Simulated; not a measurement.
# Calculated records

**Si in Cu(100), 2x2: scattering by a point defect**

The cell holds 56 atoms: 55 Cu and 1 Si. Its edges and angles: a = 5.112 Å, b = 5.112 Å, c = 25.305 Å, α = 90.0°, β = 90.0°, γ = 90.0°. It derives from Cu. Regions: lead, 32 atoms (32 Cu); scattering region, 24 atoms (23 Cu and 1 Si). The structure is stacked along c, and the current runs across the ab planes.

```yaml
method: plane-wave DFT, PBE, PAW files; relaxation with the lead's layers held; PAW set soft_1 (and 2 further levels or steps)
program: unnamed code
settings_of_one_run: cutoff 420 eV, 4×4×1 k-mesh, Fermi-Dirac occupations, smearing width 0.1 eV, face Cu(100), defect Si, site substitutional, lateral cell 2x2, PAW set soft 1
cost: 3 runs, 20 min in all on 4 threads of Arm Neoverse V1, shared host (the runs of this entry)
notes: This run has no spin polarisation although its electron count is odd. The program’s warnings: symmetry narrowed by constraints.
share_of_channels_that_pass_rigid: 0.845
area_resistance_rigid: 0.171 fΩ m²
resistivity_per_at_from_the_area_resistance_times_3_over_4_rigid: 2.85 µΩ cm
share_of_channels_that_pass_relaxed: 0.778
area_resistance_relaxed: 0.263 fΩ m²
resistivity_per_at_from_the_area_resistance_times_3_over_4_relaxed: 4.36 µΩ cm
```

The plane of defects adds 0.26 fΩ m². Scaled to one atomic per cent that is 5.8 µΩ cm as it stands and 4.4 with the factor 3/4 for isotropic scattering on a spherical Fermi surface; with the reflection in place of the resistance taken as linear in the density it would be 3.4. These are rough estimates of the dilute value, not bounds. One Si in each 2x2 cell reflects 22 % of the lead's channels.

[Logs are printed without paths, hosts, clocks, repeated set-up lines and the standing remarks that a program may print on its own settings, such as how far it seeks lower states.]

[Hosts, paths, dates, database ids (printed as entryN), source tags and the programs' standing remarks are cut or masked in the printed files.]
